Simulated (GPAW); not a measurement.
## Janus TePtSe monolayer: the scripts behind a bonding study

Short scripts, each with its output. The sheet lies in the middle of a cell with vacuum above and below.

### 1. Relax the structure

```text
cell
1.0
     3.750000000    0.000000000    0.000000000
    -1.875000000    3.247595264    0.000000000
     0.000000000   -0.000000000   11.820000000
Pt Se Te
1 1 1
Direct
0.000000000 0.000000000 0.500000000
0.666666667 0.333333333 0.610829103
0.333333333 0.666666667 0.389170897
```

```python
from ase.constraints import FixSymmetry
from ase.filters import FrechetCellFilter
from ase.io import read, write
from ase.optimize import BFGS
from ase.parallel import parprint
from gpaw import GPAW, PW, FermiDirac

atoms = read("start.vasp")
atoms.set_constraint(FixSymmetry(atoms))
atoms.calc = GPAW(mode=PW(750), xc="PBE", kpts={"size": (7, 7, 1), "gamma": True},
                 occupations=FermiDirac(0.05), maxiter=160, symmetry={"tolerance": 1e-5}, txt="relax.txt")
BFGS(FrechetCellFilter(atoms, mask=[1, 1, 0, 0, 0, 1]), maxstep=0.15).run(fmax=0.02, steps=35)
parprint("cell  %.4f %.4f %.4f  %.2f %.2f %.2f" % tuple(atoms.cell.cellpar()))
parprint("volume %.3f A^3, largest force %.3f eV/A, largest stress %.2f GPa" % (atoms.get_volume(), abs(atoms.get_forces()).max(), 160.218 * abs(atoms.get_stress()[[0, 1, 5]]).max()))
atoms.set_constraint()
write("relaxed.vasp", atoms, direct=True)
```

```console
$ OMP_NUM_THREADS=1 mpirun -n 4 gpaw python run.py > gpaw.log
```

```text
      Step        Energy          fmax
BFGS:    0      -13.904713        2.173908
BFGS:    1      -14.081018        1.292859
BFGS:    2      -14.191895        0.317187
BFGS:    3      -14.196721        0.125351
BFGS:    4      -14.197801        0.147982
BFGS:    5      -14.199135        0.133121
BFGS:    6      -14.200082        0.129842
BFGS:    7      -14.200748        0.111284
BFGS:    8      -14.201246        0.092255
BFGS:    9      -14.201557        0.048235
BFGS:   10      -14.201641        0.013272
cell  3.8892 3.8892 11.8200  90.00 90.00 120.00
volume 154.837 A^3, largest force 0.013 eV/A, largest stress 0.02 GPa
```

Time: 2.4 min on 4 cores of Arm Neoverse N1 (shared host), peak memory 1.2 GiB.

### 2. Build the all-electron density and subtract free atoms

```text
cell
1.0
     3.889221899    0.000000000    0.000000000
    -1.944610950    3.368164966    0.000000000
     0.000000000    0.000000000   11.820000000
Pt Se Te
1 1 1
Direct
0.000000000 0.000000000 0.503029877
0.666666667 0.333333333 0.612327953
0.333333333 0.666666667 0.384643203
```

```python
import numpy as np
from ase.io import read
from ase.units import Bohr
from gpaw import GPAW, PW, FermiDirac
from gpaw.calculator import GPAW as OldGPAW
from gpaw.mpi import serial_comm, world
from scipy.special import erfc
from scipy.spatial import cKDTree

atoms = read("cell.vasp")
atoms.calc = GPAW(mode=PW(600), xc="PBE", kpts={"size": (8, 8, 1), "gamma": True},
                 occupations=FermiDirac(0.05), maxiter=160, symmetry={"tolerance": 1e-5}, txt="scf.txt")
atoms.get_potential_energy()
rho = atoms.calc.get_all_electron_density(gridrefinement=2)
moments = atoms.get_magnetic_moments() if atoms.calc.get_number_of_spins() == 2 else np.zeros(len(atoms))
total = atoms.get_magnetic_moment() if moments.any() else 0.0
if world.rank == 0:
    free = OldGPAW(mode=PW(600), xc="PBE", txt=None, communicator=serial_comm)
    neutral = atoms.copy()
    neutral.set_initial_magnetic_moments(None)
    free.initialize(neutral)
    free.set_positions(neutral)
    drho = rho - free.get_all_electron_density(gridrefinement=2)
    # GPAW starts from confined atoms: exchange their smooth part for that of the datasets' free atoms
    h = np.stack(np.meshgrid(*[np.fft.fftfreq(n, 1 / n) for n in drho.shape], indexing="ij"), -1)
    gabs = np.linalg.norm(h @ atoms.cell.reciprocal(), axis=-1)
    tails = np.fft.fftn(free.get_pseudo_density(gridrefinement=2))
    g, form, v0 = np.linspace(0, gabs.max(), 1500), {}, 0
    for e in set(atoms.symbols):
        idx = atoms.symbols.search(e)
        d = free.setups[idx[0]].data
        r, w = d.rgd.r_g * Bohr, d.rgd.r_g**2 * d.rgd.dr_g
        j0 = np.sinc(2 * g[:, None] * r)
        smooth = sum(f * p**2 for f, p in zip(d.f_j, d.phit_jg)) + np.sqrt(4 * np.pi) * d.nct_g
        full = sum(f * p**2 for f, p in zip(d.f_j, d.phi_jg)) + np.sqrt(4 * np.pi) * d.nc_g
        phase = sum(np.exp(-2j * np.pi * h @ s) for s in atoms.get_scaled_positions()[idx])
        tails -= np.interp(gabs, g, j0 @ (smooth * w)) * phase * drho.size / atoms.get_volume()
        form[e] = j0 @ (full * w)
        v0 += 2 * np.pi / 3 * 14.3996 * (full * w * r**2).sum() * len(idx)  # V A^3
    tails *= 0.5 * erfc((gabs - 1.8) / 0.25)  # the tails differ at long wavelengths alone
    drho += np.fft.ifftn(tails).real  # crystal minus superposed spherical free atoms
    np.save("drho.npy", drho)
    dv = atoms.get_volume() / drho.size
    print("grid", drho.shape, " electrons %.3f" % (rho.sum() * dv), " moved by bonding %.3f e" % (abs(drho).sum() * dv / 2))
    pts = np.indices(drho.shape).reshape(3, -1).T / drho.shape @ atoms.cell
    shifts = (np.indices((3, 3, 3)).reshape(3, -1).T - 1) @ atoms.cell
    images = (atoms.positions[None] + shifts[:, None]).reshape(-1, 3)
    dist, idx = cKDTree(images).query(pts, k=4)
    out = drho.ravel()[dist[:, 0] > 0.5]
    print("deformation density beyond 0.5 A of the nuclei: max %.3f, min %.3f e/A^3" % (out.max(), out.min()))
    tie = dist < dist[:, :1] + 1e-4
    q = -np.bincount((idx % len(atoms))[tie], (drho.ravel()[:, None] / tie.sum(1, keepdims=True) * tie)[tie], len(atoms)) * dv
    print("atom        x       y       z   Voronoi charge  moment")
    for a, s, c, m in zip(atoms, atoms.get_scaled_positions(), q, moments):
        print("%-2s%-3d %7.4f %7.4f %7.4f %10.3f %10.2f" % (a.symbol, a.index + 1, *s, c, m))
    np.savez("free.npz", g=g, **form)
    print("mean inner potential of superposed free atoms %.3f V" % (v0 / atoms.get_volume()))
    print("total magnetic moment %.3f muB" % total)
```

```console
$ OMP_NUM_THREADS=1 mpirun -n 4 gpaw python run.py > gpaw.log
```

```text
grid (48, 48, 140)  electrons 164.000  moved by bonding 0.797 e
deformation density beyond 0.5 A of the nuclei: max 0.235, min -0.690 e/A^3
atom        x       y       z   Voronoi charge  moment
Pt1    0.0000  0.0000  0.5030      0.002       0.00
Se2    0.6667  0.3333  0.6123     -0.073       0.00
Te3    0.3333  0.6667  0.3846      0.071       0.00
mean inner potential of superposed free atoms 8.983 V
total magnetic moment 0.000 muB
```

Time: 28 s.

[Outputs are excerpts: Python notices, other lines and further rows are left out; steps that failed or that the build refused (PBEsol, TPSS) are not shown.]

[Logs are printed without paths, hosts, clocks, repeated set-up lines and the standing remarks that a program may print on its own settings, such as how far it seeks lower states.]
